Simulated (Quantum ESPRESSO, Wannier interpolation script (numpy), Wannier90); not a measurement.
# 1T TiBr2 monolayer: anomalous Hall and Nernst conductivities from Wannier functions, part 3 of 3

How large a transverse current does the Berry curvature of 1T TiBr2 monolayer drive, and how does it follow the filling?

Quantum ESPRESSO and Wannier90; PBE, plane waves, spinors with spin–orbit coupling; Wannier interpolation.

So far. Step 3 (Relaxation): Over 3 geometries the lattice constant goes from 3.735 to 3.735 Å and the thickness between the outer atoms from 3.20 to 3.20 Å; the total force ends at 0.014 eV/Å. Step 4 (SCF on spinors): The run ends ferromagnetic, in the typed pattern.

### 11. Interpolation on dense meshes

Level of this step: Wannier interpolation of PBE plane-wave DFT on spinors with spin-orbit coupling, PseudoDojo norm-conserving fully relativistic potentials; rigid bands, intrinsic parts; majority spin along the axis (Wannier interpolation script (numpy)).

Now the model is summed over the zone. Several meshes show the convergence; the finer ones use the symmetry of the state to skip equivalent points.

A script takes Wannier90's subspace and gauge as they are, with no iterations of its own, and reads the exact spin matrices. Pairs of states closer than 0.02 eV are damped in the spin and orbital sums (the key broadening serves the optics alone). Meshes are rounded to multiples of the Wannier mesh, and the results are averaged over the point group, which imposes its zeros and equalities. The cell holds 16.2 Å along the normal, vacuum included. Logs give S/cm of that cell; tables and results give the sheet's conductance, and components with a current or field along the normal have no meaning. The axis is that of the majority spin, which the programs print as a positive magnetization.

berry.in

```
seed = w
model = wannier90
reduce_mesh = true
fermi_energy = 0.72260
temperature = 300
threads = 4
electrons = 18
moments = 0.000 0.000 1.525  -0.000 0.000 0.005  -0.000 0.000 0.005
meshes = 52 52 1  108 108 1  160 160 1
outer_window = -16.69 17.73
frozen_window = -16.69 2.89
broadening = 0.1
plane = -0.5 -0.5 -0.0  1 0 0  0 1 0
plane_points = 61
node_window = 0.2
node_mesh = 14
filled_bands = 18
```

Launch:

```console
$ python berry.py berry.in
```

Output:

```text
Wannier interpolation of Berry-phase quantities

 bands 94, functions 28, k-points 16 (4 4 1), neighbours 8
 states in the outer window: 78 to 93; frozen: 23 to 27
 subspace: Omega_I = 32.3889 A^2 [...]; least singular value of the projections 2.66e-01; [...]; share on the trial orbitals 0.9731
 total spread 37.4776 A^2
   n      centre (A)                     spread (A^2)
   1    0.0000    0.0000    8.1150     3.0814
   2    0.0000    0.0000    8.1150     1.7297
   3    0.0000    0.0000    8.1150     1.1813
   4    0.0000    0.0000    8.1150     2.5041
   5    0.0000    0.0000    8.1150     1.1550
   6    0.0000    0.0000    8.1150     1.2608
[...]
sums are averaged over 12 operations of the point group (6 with time reversal)
 Fermi level of the model for 18 electrons at 300 K: 0.7226 eV (+0 meV from the typed one)
 model ready after 1 s

 anomalous Hall conductivity at the Fermi level (S/cm)
   mesh            T = 0: yz          zx          xy    |  T: yz          zx          xy       seconds   points summed
   52   52    1          0.0         0.0       122.8  |         0.0         0.0       117.5       1.2      2704
  108  108    1          0.0         0.0       118.0  |         0.0         0.0       114.9       0.6      1200
  160  160    1          0.0         0.0       116.9  |         0.0         0.0       114.3       1.1      2464
 mesh 52 52 1: spin Hall z:xy x:yz y:zx     -53.6      -0.3       1.0; orbital    -129.0     -93.9     -37.3; Nernst   0.000   0.000   0.308
 mesh 108 108 1: spin Hall z:xy x:yz y:zx     -52.6      -0.3       1.0; orbital    -120.4     -94.0     -41.0; Nernst   0.000   0.000   0.308
 mesh 160 160 1: spin Hall z:xy x:yz y:zx     -52.2      -0.3       1.0; orbital    -122.6     -94.0     -40.0; Nernst   0.000   0.000   0.314
 largest part removed by the averaging on the shifted mesh 52 52 1 (noise of model and mesh): ahc 0, shc 0, ohc 6

 at the Fermi level, T = 300 K: states below 18.000, density of states 2.395 /eV a cell
 anomalous Nernst conductivity yz zx xy (A/(m K)):     0.000     0.000     0.314
 plasma energies xx yy zz (eV):    1.432    1.432    0.000
 spin moment of the model (muB):    0.000    0.000    1.999
 orbital moment about the atoms (muB):   0.0000   0.0000  -0.0334
 spin Hall conductivity ((hbar/e) S/cm); rows current, columns field
   x         4.3        0.0        0.0
             0.0       -4.3       -0.3
             0.0       -1.0        0.0
   y         0.0       -4.3        0.3
            -4.3        0.0        0.0
             1.0        0.0        0.0
   z         0.0      -52.2        0.0
            52.2        0.0        0.0
             0.0        0.0        0.0
 orbital (atom-centred) Hall conductivity ((hbar/e) S/cm); rows current, columns field
   x      -227.7        0.0        0.0
             0.0      227.7      -94.0
             0.0       40.0        0.0
   y         0.0      227.7       94.0
           227.7        0.0        0.0
           -40.0        0.0        0.0
   z         0.0     -122.6        0.0
           122.6        0.0        0.0
             0.0        0.0        0.0
[...]
curvature map on 61 x 61 points: largest |Omega| x y z (A^2)        0.4        0.4      406.9

 touching points of neighbouring bands within 0.2 eV: 0 found (0 s; the search isn't exhaustive)
    k (fractional)              lower band  E-EF (eV)  Chern number

 hybrid Wannier centres of the lowest 18 bands of the model
   normal  place   least direct gap (eV)   Chern number
   b3      0.0          0.031                  2

 done after 6 s
```

It took 6.9 s on 4 threads of Arm Neoverse V1, shared host; peak memory 0.14 GiB; 16 s of CPU time.

The model follows the run's bands within 1.5 eV of the Fermi energy to 8.5 meV r.m.s. and 46 meV at worst, inside the 50 and 400 meV that were set as limits.

On the meshes from coarse to fine the Hall conductance at 300 K reads 0.492, 0.481 and 0.479 e²/h. The last step changes it by under 1 %, so at the Fermi energy the sum has settled for this model.

On the meshes from coarse to fine the spin Hall component z:xy at 300 K reads -0.225, -0.220 and -0.219 (hbar/e) e²/h. The last step changes it by under 1 %, so at the Fermi energy the sum has settled for this model.

Table of hybrid Wannier centre by k along the second vector; 7 of 18 lines; values in fraction of the first vector:

| k along the second vector | 1 | 2 | 3 | 4 | 5 | 6 | 7 |
| --- | --- | --- | --- | --- | --- | --- | --- |
| 0.000 | 0 | 0.203 | 0.206 | 0.333 | 0.34 | 0.359 | 0.368 |
| 0.033 | 0.059 | 0.205 | 0.206 | 0.333 | 0.341 | 0.359 | 0.368 |
| 0.083 | 0.12 | 0.206 | 0.215 | 0.333 | 0.342 | 0.361 | 0.369 |
| 0.117 | 0.144 | 0.206 | 0.227 | 0.333 | 0.343 | 0.363 | 0.369 |
| 0.167 | 0.161 | 0.206 | 0.246 | 0.334 | 0.345 | 0.365 | 0.37 |
| 0.200 | 0.168 | 0.206 | 0.259 | 0.334 | 0.347 | 0.367 | 0.37 |
| 0.233 | 0.174 | 0.206 | 0.275 | 0.335 | 0.35 | 0.37 | 0.371 |
| 0.283 | 0.184 | 0.206 | 0.312 | 0.336 | 0.354 | 0.372 | 0.387 |
| 0.317 | 0.19 | 0.206 | 0.331 | 0.336 | 0.356 | 0.373 | 0.409 |
| 0.367 | 0.197 | 0.206 | 0.337 | 0.344 | 0.357 | 0.375 | 0.42 |
| 0.400 | 0.198 | 0.206 | 0.337 | 0.345 | 0.358 | 0.376 | 0.421 |
| 0.433 | 0.199 | 0.206 | 0.337 | 0.345 | 0.358 | 0.376 | 0.421 |
| 0.483 | 0.199 | 0.206 | 0.337 | 0.345 | 0.359 | 0.377 | 0.421 |
| 0.517 | 0 | 0.003 | 0.199 | 0.206 | 0.337 | 0.345 | 0.359 |
| 0.567 | 0.003 | 0.016 | 0.2 | 0.206 | 0.337 | 0.345 | 0.358 |
| 0.600 | 0.013 | 0.043 | 0.201 | 0.206 | 0.337 | 0.346 | 0.358 |
| 0.633 | 0.064 | 0.138 | 0.206 | 0.206 | 0.337 | 0.348 | 0.359 |
| 0.683 | 0.083 | 0.206 | 0.207 | 0.336 | 0.339 | 0.359 | 0.373 |
| 0.717 | 0.108 | 0.206 | 0.214 | 0.336 | 0.342 | 0.36 | 0.373 |
| 0.767 | 0.126 | 0.206 | 0.222 | 0.335 | 0.343 | 0.361 | 0.371 |
| 0.800 | 0.127 | 0.206 | 0.222 | 0.334 | 0.342 | 0.361 | 0.371 |
| 0.833 | 0.124 | 0.206 | 0.22 | 0.333 | 0.341 | 0.361 | 0.37 |
| 0.883 | 0.11 | 0.206 | 0.214 | 0.333 | 0.34 | 0.36 | 0.369 |
| 0.917 | 0.091 | 0.206 | 0.209 | 0.333 | 0.34 | 0.359 | 0.369 |
| 0.967 | 0.043 | 0.204 | 0.206 | 0.333 | 0.34 | 0.359 | 0.368 |
| 1.000 | 0 | 0.203 | 0.206 | 0.333 | 0.34 | 0.359 | 0.368 |

The flow of the hybrid Wannier centres of the lowest 18 bands gives Chern number 2; the Fermi energy cuts bands, so no quantised response follows.

T = 300 K, mesh [160, 160, 1]. Table of anomalous Hall conductivity, xy by shift of the Fermi energy, zero at the neutral filling:

shift of the Fermi energy (eV), anomalous Hall conductivity, xy (e²/h) and a bar from the least value:
```
    -1.50      0.000 #######
    -1.35      0.000 #######
    -1.20      0.001 #######
    -1.05      0.004 #######
    -0.95      0.005 #######
    -0.80      0.008 #######
    -0.65     -0.146 ###
    -0.50      0.056 #########
    -0.35      0.122 ###########
    -0.20      0.155 ############
    -0.05      0.540 #######################
     0.00      0.479 #####################
     0.05      0.365 ##################
     0.20      0.109 ##########
     0.35     -0.002 #######
     0.50     -0.002 #######
     0.65     -0.002 #######
     0.80     -0.003 #######
     0.95     -0.008 #######
     1.05     -0.238 
     1.20     -0.030 ######
     1.35      0.765 ##############################
     1.50     -0.186 ##
```

T = 300 K, mesh [160, 160, 1]. Spin Hall conductivity, z:xy against shift of the Fermi energy, zero at the neutral filling:

| shift of the Fermi energy (eV) | spin Hall conductivity, z:xy ((hbar/e) e²/h) |
| --- | --- |
| -1.50 | 0.001 |
| -1.40 | 0.001 |
| -1.30 | 0.001 |
| -1.20 | 0.001 |
| -1.10 | 0 |
| -1.00 | -0.001 |
| -0.90 | -0.003 |
| -0.80 | -0.003 |
| -0.65 | 0.027 |
| -0.55 | -0.003 |
| -0.45 | -0.045 |
| -0.35 | -0.061 |
| -0.25 | -0.083 |
| -0.15 | -0.097 |
| -0.05 | -0.24 |
| 0.00 | -0.219 |
| 0.05 | -0.173 |
| 0.15 | -0.091 |
| 0.25 | -0.023 |
| 0.35 | 0.001 |
| 0.45 | -0.002 |
| 0.55 | -0.003 |
| 0.65 | -0.003 |
| 0.80 | -0.004 |
| 0.90 | -0.004 |
| 1.00 | 0.003 |
| 1.10 | 0.056 |
| 1.20 | 0.138 |
| 1.30 | 0.277 |
| 1.40 | -0.052 |
| 1.50 | -0.01 |

Sign(Ω) log10(1 + |Ω|/Å²), Ω along z of the filled states over k along [1.0, 0.0, 0.0] and k along [0.0, 1.0, 0.0].

Ten even steps from '0' (-1.29) to '9' (0.02), each cell a mean:
```
999999999989999999998899889999
999999999999999999998688769999
999999999999999999999615507899
999999999999999999998527971588
999999889999998899999887795789
999999899999999999999998701789
999999999999999999999999858689
899999999999999999999999989998
999999999999999999999999999999
999999999999999999999999999999
999999899999999999999998999999
999999899999999999999998999999
999999999999999999999999999999
999999999999999999999999999999
899989999999999999999999999998
986858999999999999999999999999
987107899999999999999998999999
987597788999998899999988999999
885179725899999999999999999999
998705516999999999999999999999
999967886899999999999999999999
999988998899999999989999999999
```
Columns: k along [1.0, 0.0, 0.0] from -0.5 to 0.5; rows upwards: k along [0.0, 1.0, 0.0] from -0.5 to 0.5.

### 12. Spin Hall conductivity by postw90

postw90 gives one component by its own formula, as a check of size and sign.

w.win

```
(the same file with)
berry = true
berry_task = shc
shc_method = qiao
berry_kmesh = 48 48 1
shc_alpha = 1
shc_beta = 2
shc_gamma = 3
kubo_adpt_smr = false
kubo_smr_fixed_en_width = 0.1
fermi_energy_min = -0.2774
fermi_energy_max = 1.7226
fermi_energy_step = 0.1
```

Launch:

```console
$ OMP_NUM_THREADS=1 mpirun -n 4 postw90.x w > shc.out
```

Output:

```text
[excerpt: banners, tables of k-points and intermediate centres left out]
                                    SYSTEM
                                    ------
                              Lattice Vectors (Ang)
                    a_1     3.735333   0.000000   0.000000
                    a_2    -1.867667   3.234894   0.000000
                    a_3     0.000000   0.000000  16.230000
                   Unit Cell Volume:     196.11367  (Ang^3)
                        Reciprocal-Space Vectors (Ang^-1)
                    b_1     1.682095   0.971158  -0.000000
                    b_2     0.000000   1.942316   0.000000
                    b_3     0.000000  -0.000000   0.387134
 *----------------------------------------------------------------------------*
 |   Site       Fractional Coordinate          Cartesian Coordinate (Ang)     |
 +----------------------------------------------------------------------------+
 | ti   1   0.00000   0.00000   0.50000   |    0.00000   0.00000   8.11500    |
 | br   1   0.33333   0.66667   0.59847   |   -0.00000   2.15660   9.71313    |
 | br   2   0.66667   0.33333   0.40153   |    1.86767   1.07830   6.51687    |
 *----------------------------------------------------------------------------*
 *-------------------------------- POSTW90 -----------------------------------*
 |  Number of Wannier Functions               :                28             |
 |  Number of electrons per state             :                 1             |
 |  Scissor shift applied to conduction bands :             0.000             |
 |  Number of valence bands                   :       not defined             |
 |  Fermi energy     :      21 steps from   -0.277 to    1.723 eV             |
 |  Output verbosity (1=low, 5=high)          :                 1             |
[... cut ...]
 | Completeness relation is fully satisfied [Eq. (B1), PRB 56, 12847 (1997)]  |
 +----------------------------------------------------------------------------+
 |                  b_k Vectors (Ang^-1) and Weights (Ang^2)                  |
 |                  ----------------------------------------                  |
 |            No.         b_k(x)      b_k(y)      b_k(z)        w_b           |
 |            ---        --------------------------------     --------        |
 +----------------------------------------------------------------------------+
 |                           b_k Directions (Ang^-1)                          |
 |                           -----------------------                          |
 |            No.           x           y           z                         |
 |            ---        --------------------------------                     |
 +----------------------------------------------------------------------------+
 Reading restart information from file w.chk :
 written on   at 23:28:52 ... done
 Reading overlaps from w.mmn in get_AA_R
 Computed and read Wannier centres different. This can happen for guiding_centres=T
 Reading spin matrices from w.spn in get_SS_R : Created
 Reading spin matrices from w.spn in get_SHC_R : Created
 Reading overlaps from w.mmn in get_SHC_R
 Properties calculated in module  b e r r y
   * Spin Hall Conductivity
     Qiao's SHC (Phys.Rev.B 98.214402)
     Fermi energy scan
 Calculation started
   k-points       wall      diff
 Interpolation grid: 48 48 1
 Using fixed smearing
       fixed smearing width    0.100 eV
 Output data files related to Spin Hall conductivity:
   * w-shc-fermiscan.dat
 All done: postw90 exiting
```

T = 0 K, mesh [48, 48, 1]. The spin Hall conductivity, z:xy by shift of the Fermi energy, zero at the Fermi energy typed for the model:

| shift of the Fermi energy (eV) | spin Hall conductivity, z:xy ((hbar/e) e²/h) |
| --- | --- |
| -1.000 | 0 |
| -0.900 | -0.001 |
| -0.800 | -0.002 |
| -0.700 | -0.002 |
| -0.600 | 0.005 |
| -0.500 | -0.034 |
| -0.400 | -0.04 |
| -0.300 | -0.05 |
| -0.200 | -0.068 |
| -0.100 | -0.1 |
| 0.000 | -0.112 |
| 0.100 | -0.083 |
| 0.200 | -0.037 |
| 0.300 | 0.005 |
| 0.400 | 0.001 |
| 0.500 | 0 |
| 0.600 | -0.001 |
| 0.700 | -0.002 |
| 0.800 | -0.002 |
| 0.900 | -0.003 |
| 1.000 | -0.002 |

The scan is centred on the Fermi energy typed for the model. At zero temperature and on this coarse mesh it is a rough check: at zero shift it gives -0.112 against -0.219 from the script's dense sum.

### 13. Size in conductance quanta

The log gives 114.3 S/cm for a cell 16.23 Å high. A sheet's conductance is that value times the height: 114.3 S/cm × 16.23×10⁻⁸ cm = 1.855×10⁻⁵ S. One quantum is e²/h = 3.874×10⁻⁵ S, so the sheet carries 0.479 e²/h, whatever the vacuum.

### 14. Results

```
state                                                     : ferromagnetic
anomalous Hall conductivity at 300 K, σ_xy                : 0.479 e²/h
anomalous Nernst conductivity at 300 K                    : 0.51 nA/K, in doubt
spin Hall conductivity z:xy (spin:current,field) at 300 K : -0.219 (hbar/e) e²/h
Wannier functions                                         : 28, miss along the path 8.5 meV r.m.s. near the Fermi energy
index from the hybrid centres                             : Chern number 2
```

At 300 K the intrinsic Hall conductivity of the sheet is 0.479 e²/h. The spin Hall conductivity z:xy is -0.219 (hbar/e) e²/h. Within ±1.0 eV this spin Hall component is largest in size, about -0.24, with the Fermi energy shifted by -0.05 eV, and it changes sign in that range; away from zero shift the mesh wasn't checked. The flow of the hybrid Wannier centres of the lowest 18 bands gives Chern number 2; the Fermi energy cuts bands, so no quantised response follows. Semilocal functionals can invert narrow gaps falsely. In doubt: the Nernst value (not checked against a second model). A shift of the Fermi energy by ±0.1 eV moves the largest component between 0.267 and 0.54 e²/h, so doping, disorder or another functional can change it much. The curvature is concentrated in small spots (up to 407 Å² on the map), which is why the sums need dense meshes. In the results only the spin Hall component with the spin along the moments is given; where spin–orbit splittings are small, it also hangs on the damping of close pairs (0.02 eV here). Only the intrinsic part is computed; wherever there are carriers, scattering adds side-jump and skew parts of either sign. The typed magnetic state was kept; it was not shown to be the lowest, and a real sample may order otherwise. Without a Hubbard U, semilocal functionals describe the d shells of such compounds poorly.

[Logs and program files are shortened in this print: banners, set-up blocks, solver, clock and traceback lines can be left out without a mark of their own.]

[Logs are printed without paths, hosts, clocks, repeated set-up lines and the standing remarks that a program may print on its own settings, such as how far it seeks lower states.]

[Hosts, paths, dates, database ids (printed as entryN), source tags and the programs' standing remarks are cut or masked in the printed files.]

[Where a cell is said to come from a database of computed structures, the database is the Materials Project.]

[Lattice constants of own cells that a recipe calls measured were typed without a cited source.]

[This study's Quantum ESPRESSO runs used version 7.5.]
